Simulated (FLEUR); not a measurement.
# Magnetic state of 2 ML Cr on Mo(001), 3 substrate layers from several starts

Wanted: the moments of 2 ML Cr on Mo(001), 3 substrate layers and the energy of each order that was tried.

Method: PBE; all-electron FLAPW film, Dirac cores, scalar-relativistic bands, in FLEUR MaX-R8.1.

## 1. The starting structure

The cell holds 5 atoms: 3 Mo and 2 Cr. Cell: a = 3.147 Å, b = 3.147 Å, c = 19.838 Å, α = 90.0°, β = 90.0°, γ = 90.0°. Pseudomorphic film on a typed substrate lattice, hard-sphere layer spacings, unrelaxed. Vacuum lies along c.

As a file:

```xyz
5
Lattice="3.1468 0.0000 0.0000 0.0000 3.1468 0.0000 0.0000 0.0000 19.8382" Properties=species:S:1:pos:R:3
Mo    0.0000    0.0000    7.0000
Mo    1.5734    1.5734    8.5734
Mo    0.0000    0.0000   10.1468
Cr    1.5734    1.5734   11.5724
Cr    0.0000    0.0000   12.8382
```

## 2. Start 1: ferro ++

The parallel start comes first: it shows whether parallel moments hold.

inpgen writes inp.xml from crystal.txt; cutoffs, mixing, functional, smearing and local orbitals are then set in the file. The k list default-1 (kpts.xml, not shown) is a Γ-centred 8×8×1 mesh; where the ranks do not divide the number of points, some are split in two of half the weight.

The input, inp.xml:

```
<?xml version="1.0" encoding="UTF-8" standalone="no"?>
<fleurInput fleurInputVersion="0.39">
   <comment>
      Cr2Mo3
   </comment>
   <calculationSetup>
      <cutoffs Kmax="3.6" Gmax="10.8" GmaxXC="10.8" numbands="0"/>
      <scfLoop itmax="120" minDistance="0.00002" maxIterBroyd="15" imix="Anderson" alpha="0.03" precondParam="0.0" spinf="2.0" sdNocoIR="T"/>
      <coreElectrons ctail="T" frcor="F" kcrel="0" coretail_lmax="0"/>
      <xcFunctional name="pbe" relativisticCorrections="F"/>
      <magnetism jspins="2"/>
      <soc l_soc="F" theta="0.0" phi="0.0" spav="F"/>
      <expertModes spex="0" secvar="F"/>
      <geometryOptimization l_f="F" forcealpha="1.0" forcemix="BFGS" epsdisp="0.00001" epsforce="0.00001"/>
      <ldaU l_linMix="F" mixParam="0.05" spinf="1.0"/>
   </calculationSetup>
   <cell>
      <bzIntegration valenceElectrons="70.0" mode="hist" fermiSmearingEnergy="0.00183747">
         <kPointListSelection listName="default-1"/>
         <xi:include xmlns:xi="http://www.w3.org/2001/XInclude" href="kpts.xml"> </xi:include>
      </bzIntegration>
      <xi:include xmlns:xi="http://www.w3.org/2001/XInclude" href="sym.xml"> </xi:include>
      <filmLattice scale="1.0" dVac="16.73" dTilda="19.23">
         <bravaisMatrixFilm>
            <row-1>    5.9466468606750178     0.0000000000000000</row-1>
            <row-2>    0.0000000000000000     5.9466468606750178</row-2>
         </bravaisMatrixFilm>
         <vacuumEnergyParameters vacuum="1" spinUp="-.25" spinDown="-.25"/>
         <vacuumEnergyParameters vacuum="2" spinUp="-.25" spinDown="-.25"/>
      </filmLattice>
   </cell>
   <atomSpecies>
      <species name="Molybdenum (Mo)" element="Mo" atomicNumber="42">
         <mtSphere radius="2.45" gridPoints="811" logIncrement="0.016"/>
         <atomicCutoffs lmax="10" lnonsphr="8"/>
         <electronConfig flipSpins="F">
            <coreConfig>(1s1/2) (2s1/2) (2p1/2) (2p3/2) (3s1/2) (3p1/2) (3p3/2) (3d3/2) (3d5/2)</coreConfig>
            <valenceConfig>(4s1/2) (4p1/2) (4p3/2) (5s1/2) (4d3/2) (4d5/2)</valenceConfig>
            <stateOccupation state="(5s1/2)" spinUp="0.500000" spinDown="0.500000"/>
            <stateOccupation state="(4d3/2)" spinUp="1.000000" spinDown="1.000000"/>
            <stateOccupation state="(4d5/2)" spinUp="1.500000" spinDown="1.500000"/>
         </electronConfig>
         <energyParameters s="5" p="5" d="4" f="4"/>
         <lo type="SCLO" l="0" n="4" eDeriv="0"/>
         <lo type="SCLO" l="1" n="4" eDeriv="0"/>
      </species>
      <species name="Chromium (2.500" element="Cr" atomicNumber="24">
         <mtSphere radius="2.3" gridPoints="761" logIncrement="0.016"/>
         <atomicCutoffs lmax="8" lnonsphr="6"/>
         <electronConfig flipSpins="F">
            <coreConfig>(1s1/2) (2s1/2) (2p1/2) (2p3/2)</coreConfig>
            <valenceConfig>(3s1/2) (3p1/2) (3p3/2) (4s1/2) (3d3/2) (3d5/2)</valenceConfig>
            <stateOccupation state="(4s1/2)" spinUp="0.5" spinDown="0.5"/>
            <stateOccupation state="(3d3/2)" spinUp="1.0" spinDown="1.0"/>
            <stateOccupation state="(3d5/2)" spinUp="2.75" spinDown="0.25"/>
         </electronConfig>
         <energyParameters s="4" p="4" d="3" f="4"/>
         <lo type="SCLO" l="0" n="3" eDeriv="0"/>
         <lo type="SCLO" l="1" n="3" eDeriv="0"/>
      </species>
   </atomSpecies>
   <atomGroups>
      <atomGroup species="Molybdenum (Mo)">
         <filmPos label="                   1">.0000000000 .0000000000 -5.5162840193</filmPos>
         <force calculate="T" relaxXYZ="TTT"/>
      </atomGroup>
      <atomGroup species="Molybdenum (Mo)">
         <filmPos label="                   2">1.000/2.000 1.000/2.000 -2.5429752549</filmPos>
         <force calculate="T" relaxXYZ="TTT"/>
      </atomGroup>
      <atomGroup species="Molybdenum (Mo)">
         <filmPos label="                   3">.0000000000 .0000000000 .4303335095</filmPos>
         <force calculate="T" relaxXYZ="TTT"/>
      </atomGroup>
      <atomGroup species="Chromium (2.500">
         <filmPos label="                   4">1.000/2.000 1.000/2.000 3.1242385239</filmPos>
         <force calculate="T" relaxXYZ="TTT"/>
      </atomGroup>
      <atomGroup species="Chromium (2.500">
         <filmPos label="                   5">.0000000000 .0000000000 5.5162840193</filmPos>
         <force calculate="T" relaxXYZ="TTT"/>
      </atomGroup>
   </atomGroups>
   <output dos="F" band="F" slice="F">
      <bandDOS minEnergy="-.5*Htr" maxEnergy="0.5*Htr" sigma="0.015" storeEVData="T"/>
      <plotting iplot="0" polar="F">
         <plot TwoD="T" vec1="  1.0  0.0  0.0" vec2="  0.0  1.0  0.0" vec3="  0.0  0.0  1.0" zero="  0.0  0.0 -0.5" file="plot"/>
      </plotting>
      <moessbauerParams electricFieldGradient="F" isomerShift="F" coreHyperfine="F" valenceHyperfine="F"/>
   </output>
</fleurInput>
```

The input, crystal.txt:

```
Cr2Mo3
&input film=T cartesian=F /
3.14683000000  0.00000000000  0.00000000000
0.00000000000  3.14683000000  0.00000000000
0.00000000000  0.00000000000  1.00000000000
1.8897261246
1.0 1.0 1.0

5
42 0.00000000000  0.00000000000  -5.51628401925
42 0.50000000000  0.50000000000  -2.54297525487
42 0.00000000000  0.00000000000  0.43033350951
24 0.50000000000  0.50000000000  3.12423852388 : 2.500
24 0.00000000000  0.00000000000  5.51628401925 : 2.500

&kpt div1=8 div2=8 div3=1 gamma=T /
```

On the command line:

```console
OMP_NUM_THREADS=1 inpgen -f crystal.txt > inpgen.log  # inp.xml is then edited as shown
OMP_NUM_THREADS=1 mpirun -n 4 fleur_MPI > fleur.log
```

What it wrote:

```text
Welcome to FLEUR        (www.flapw.de)
      MaX-Release 8.1          (www.max-centre.eu)

 ========== k-point set info ==========
 Selected k-point list: default-1
 k-point list type: mesh
 0 x 0 x 0
 Number of k points: 16

 ------------Calculation Setup---------------------------
 Number of MPI-tasks      :            4
 Number of PE/node        :            4
 Number of OMP-threads    :            1
 k-points in parallel     :            4
 pe's per k-point         :            1
 No of k-point loops      :            4
 Eigenvalue solver        :       lapack
 Number of basis functions:          593
 Approximate size of matrices (H+S) per k-point:         0.010 GB
 --------------------------------------------------------
 Iteration:     1   Distance:      36.81265755 me/bohr^3
 Iteration:     2   Distance:      25.63423034 me/bohr^3
 Iteration:     3   Distance:      38.92975807 me/bohr^3
 Iteration:     4   Distance:      26.82901463 me/bohr^3
 Iteration:     5   Distance:      26.25313234 me/bohr^3
 Iteration:     6   Distance:      10.15599607 me/bohr^3
 Iteration:     7   Distance:      12.69945149 me/bohr^3
 Iteration:     8   Distance:       8.97011700 me/bohr^3
 Iteration:     9   Distance:       7.77518148 me/bohr^3
 Iteration:    10   Distance:       7.77299510 me/bohr^3
[... 55 iterations left out ...]
 Iteration:    66   Distance:       0.00030255 me/bohr^3
 Iteration:    67   Distance:       0.00013722 me/bohr^3
 Iteration:    68   Distance:       0.00007089 me/bohr^3
 Iteration:    69   Distance:       0.00018119 me/bohr^3
 Iteration:    70   Distance:       0.00015306 me/bohr^3
 Iteration:    71   Distance:       0.00002276 me/bohr^3
 Iteration:    72   Distance:       0.00002745 me/bohr^3
 Iteration:    73   Distance:       0.00002892 me/bohr^3
 Iteration:    74   Distance:       0.00002069 me/bohr^3
 Iteration:    75   Distance:       0.00001973 me/bohr^3

 ********************************************************************
 Run finished successfully
 Stop message:
   all done
 ********************************************************************

--- out.xml (last complete iteration) ---
<iteration numberForCurrentRun="   75" overallNumber="   75">
         [... left out ...]
         <bandgap value="0.0186117337" units="eV"/>
         <sumValenceSingleParticleEnergies value="-77.9324719268" units="Htr"/>
         <FermiEnergy value="-0.1354554240" units="Htr"/>
         <valenceDensity>
            <mtCharges spin="1">
               <mtCharge atomType="1" total="6.0716120" s="1.1357761" p="3.0287275" d="1.8925449" f="0.0119459"/>
               <mtCharge atomType="2" total="6.0199937" s="1.1519783" p="3.1047246" d="1.7338678" f="0.0240760"/>
               <mtCharge atomType="3" total="6.2088527" s="1.1544963" p="3.1036144" d="1.9247397" f="0.0215055"/>
               <mtCharge atomType="4" total="5.6160263" s="1.1539289" p="3.1356353" d="1.3095920" f="0.0133506"/>
               <mtCharge atomType="5" total="7.6582292" s="1.1655362" p="3.0833060" d="3.4030064" f="0.0051309"/>
            </mtCharges>
            <mtCharges spin="2">
               <mtCharge atomType="1" total="5.8886963" s="1.1326849" p="3.0290397" d="1.7123477" f="0.0119606"/>
               <mtCharge atomType="2" total="6.1136086" s="1.1552389" p="3.0967304" d="1.8353092" f="0.0215285"/>
               <mtCharge atomType="3" total="5.9322119" s="1.1482615" p="3.1054714" d="1.6500330" f="0.0235811"/>
               <mtCharge atomType="4" total="7.0089116" s="1.1694339" p="3.1430129" d="2.6865138" f="0.0080239"/>
               <mtCharge atomType="5" total="4.7774845" s="1.1349471" p="3.0744987" d="0.5597351" f="0.0066432"/>
            </mtCharges>
            <spinDependentCharge spin="1" total="36.0713203" interstitial="4.3389296" mtSpheres="31.5747138" vacuum1="0.0797984" vacuum2="0.0778785"/>
            <spinDependentCharge spin="2" total="33.9286799" interstitial="4.0985396" mtSpheres="29.7209129" vacuum1="0.0306865" vacuum2="0.0785410"/>
            <totalCharge value="70.0000002010"/>
         </valenceDensity>
         [... left out ...]
         <allElectronCharges>
            <spinDependentCharge spin="1" total="88.0713203" interstitial="4.3389311" mtSpheres="83.5747123" vacuum1="0.0797984" vacuum2="0.0778785"/>
            <spinDependentCharge spin="2" total="85.9286799" interstitial="4.0985411" mtSpheres="81.7209114" vacuum1="0.0306865" vacuum2="0.0785410"/>
            <totalCharge value="174.0000001910"/>
         </allElectronCharges>
         <magneticMomentsInMTSpheres units="muBohr">
            <globalMagMoment atomType="1" vec="0.00000   0.00000   0.18292"/>
            <localMagMoment atomType="1" vec="0.00000   0.00000   0.18292"/>
            <globalMagMoment atomType="2" vec="0.00000   0.00000  -0.09361"/>
            <localMagMoment atomType="2" vec="0.00000   0.00000  -0.09361"/>
            <globalMagMoment atomType="3" vec="0.00000   0.00000   0.27664"/>
            <localMagMoment atomType="3" vec="0.00000   0.00000   0.27664"/>
            <globalMagMoment atomType="4" vec="0.00000   0.00000  -1.39289"/>
            <localMagMoment atomType="4" vec="0.00000   0.00000  -1.39289"/>
            <globalMagMoment atomType="5" vec="0.00000   0.00000   2.88074"/>
            <localMagMoment atomType="5" vec="0.00000   0.00000   2.88074"/>
         </magneticMomentsInMTSpheres>
         <moessbauerParams unitsHFF="kG" unitsIS="e/bohr^3" unitsEFG="Htr/bohr^2">
         </moessbauerParams>
         <totalEnergy value="   -14250.3890011869" units="Htr">
            <sumOfEigenvalues value="    -8530.6898238578">
               <coreElectrons value="-8452.7573519310"/>
               <valenceElectrons value="-77.9324719268"/>
            </sumOfEigenvalues>
            <densityCoulombPotentialIntegral value="-22641.6983405814"/>
            <densityEffectivePotentialIntegral value="-23252.6707859684"/>
            <chargeDenXCDenIntegral value="-469.2117208325"/>
            <FockExchangeEnergyValence value="0.0000000000"/>
            <FockExchangeEnergyCore value="0.0000000000"/>
            <atomTypeDependentContributions atomType="1">
               <electronNucleiInteractionDifferentMTs value="4878.4514224755"/>
               <MadelungTerm value="-12.9757418640"/>
            </atomTypeDependentContributions>
            <atomTypeDependentContributions atomType="2">
               <electronNucleiInteractionDifferentMTs value="4880.1576587965"/>
               <MadelungTerm value="-11.3467116195"/>
            </atomTypeDependentContributions>
            <atomTypeDependentContributions atomType="3">
               <electronNucleiInteractionDifferentMTs value="4880.2781637664"/>
               <MadelungTerm value="-11.1702460184"/>
            </atomTypeDependentContributions>
            <atomTypeDependentContributions atomType="4">
               <electronNucleiInteractionDifferentMTs value="1249.1217484534"/>
               <MadelungTerm value="-4.7743584261"/>
            </atomTypeDependentContributions>
            <atomTypeDependentContributions atomType="5">
               <electronNucleiInteractionDifferentMTs value="1248.3191606498"/>
               <MadelungTerm value="-5.7138601048"/>
            </atomTypeDependentContributions>
            <tkbTimesEntropy value="0.0013822283"/>
            <freeEnergy value="-14250.3903834151"/>
            <extrapolationTo0K value="-14250.3896923010"/>
         </totalEnergy>
         <densityConvergence units="me/bohr^3">
            <chargeDensity spin="1" distance="0.0000156416"/>
            <chargeDensity spin="2" distance="0.0000104626"/>
            <overallChargeDensity distance="0.0000197309"/>
            <spinDensity distance="0.0000178590"/>
         </densityConvergence>
      </iteration>
```

It took 4.1 min on 4 MPI ranks of Arm Neoverse V2, shared host; peak memory 0.47 GiB.

Spin moment in the muffin-tin sphere by atom:

| atom | spin moment in the muffin-tin sphere (μB) |
| --- | --- |
| Mo1 | 0.18 |
| Mo2 | -0.09 |
| Mo3 | 0.28 |
| Cr4 | -1.39 |
| Cr5 | 2.88 |

Numbers from this step:

| Quantity | Value |
| --- | --- |
| free energy | -387772.8769 eV |
| program's band gap on this mesh (in a metal only a level spacing) | 0.01861 eV |
| magnetization | 2.143 μB |
| final state | ferrimagnetic |

The typed pattern was not kept: a seeded moment turned or collapsed.

After 75 cycles the largest moment stands at 2.88 μB.

(Part 1 of 3 ends here.)

[Logs and program files are shortened in this print: banners, set-up blocks, solver, clock and traceback lines can be left out without a mark of their own.]

[Logs are printed without paths, hosts, clocks, repeated set-up lines and the standing remarks that a program may print on its own settings, such as how far it seeks lower states.]

[Hosts, paths, dates, database ids (printed as entryN), source tags and the programs' standing remarks are cut or masked in the printed files.]

[Where a cell is said to come from a database of computed structures, the database is the Materials Project.]
